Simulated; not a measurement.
# PtSe2 monolayer (1T): optical mode 4 A2u against strain, fitted and tested on a withheld row

System: PtSe2 monolayer (1T), 1 Pt and 2 Se in the cell. From the study “PtSe2 monolayer (1T): modes against biaxial strain in the plane of the sheet”.

Method: DFT PBE, scalar-relativistic, plane waves, PAW; PAW set soft_1. Settings shared by all rows: cutoff 420 eV. These are harmonic frequencies at zero temperature: anharmonic shifts, linewidths and thermal expansion are left out. Spin-orbit coupling is left out, which can matter for the heavy elements here. The starting cell was built on a prototype and not taken from a measurement. Only the zone centre was solved, so an instability at another wavevector cannot show here. In a sheet the LO-TO splitting vanishes at the zone centre, so no such term is missing here.

Optical modes are counted from below at rest and tracked from member to member by their patterns, and modes that stay within 0.3 cm⁻¹ of each other stand once; labels, where given, are those at rest; the cell is clamped and the atoms are relaxed.

Results; the value marked ? is withheld:

| strain (%) | optical mode 4 A2u (cm⁻¹) |
| --- | --- |
| -3 | 224.87 |
| -2 | 224.31 |
| -1 | 223.50 |
| 0 | 222.40 |
| 1 | 221.02 |
| 2 | 219.33 |
| 3 | 217.33 |
| 4 | ? |
| 5 | 212.38 |

**Question.** What optical mode 4 A2u should the row at strain = 4 % hold? Fit a suitable law to the other rows.

**Law.** A mode that keeps its pattern shifts smoothly with strain, linearly at first; a cubic holds the slope and its change. In symbols, ω = c0 + c1 x + c2 x² + c3 x³, x in %, with optical mode 4 A2u in cm⁻¹.

**Fit.** Least squares on 8 rows gives c0 = 222.401, c1 = -1.2401, c2 = -0.14444 and c3 = -0.0016839.

| strain (%) | computed | fit | computed − fit |
| --- | --- | --- | --- |
| -3 | 224.87 | 224.867 | 0.003 |
| -2 | 224.31 | 224.317 | -0.007 |
| -1 | 223.50 | 223.498 | 0.002 |
| 0 | 222.40 | 222.401 | -0.001 |
| 1 | 221.02 | 221.015 | 0.005 |
| 2 | 219.33 | 219.330 | 0.000 |
| 3 | 217.33 | 217.335 | -0.005 |
| 5 | 212.38 | 212.379 | 0.001 |

At zero strain the mode shifts by -1.24 cm⁻¹, or -0.558 %, for each percent of strain.

**Prediction.** At strain = 4 % the law predicts 215.022 cm⁻¹. The computed value is 215.02 cm⁻¹, within one unit of its last digit of the prediction. The row lies between fitted rows, so this is an interpolation. The miss is of the size of the rounding of the printed values.

Measured cost of this study's runs, whether or not they are used above (PBE, PtSe2, 3 atoms, cutoff 420 eV), all on 4 threads of Arm Neoverse V2, shared host:

| run | k-mesh | runs | wall time |
| --- | --- | --- | --- |
| cell relaxation | 6×6×1 | 1 | 7.7 s |
| cell relaxation | 9×9×1 | 2 | 9.1 to 11 s each |
| DFPT phonons | 9×9×1 | 9 | 48 to 56 s each |
| relaxation of atoms | 9×9×1 | 8 | 8 to 9.8 s each |

[Hosts, paths, dates, database ids (printed as entryN), source tags and the programs' standing remarks are cut or masked in the printed files.]
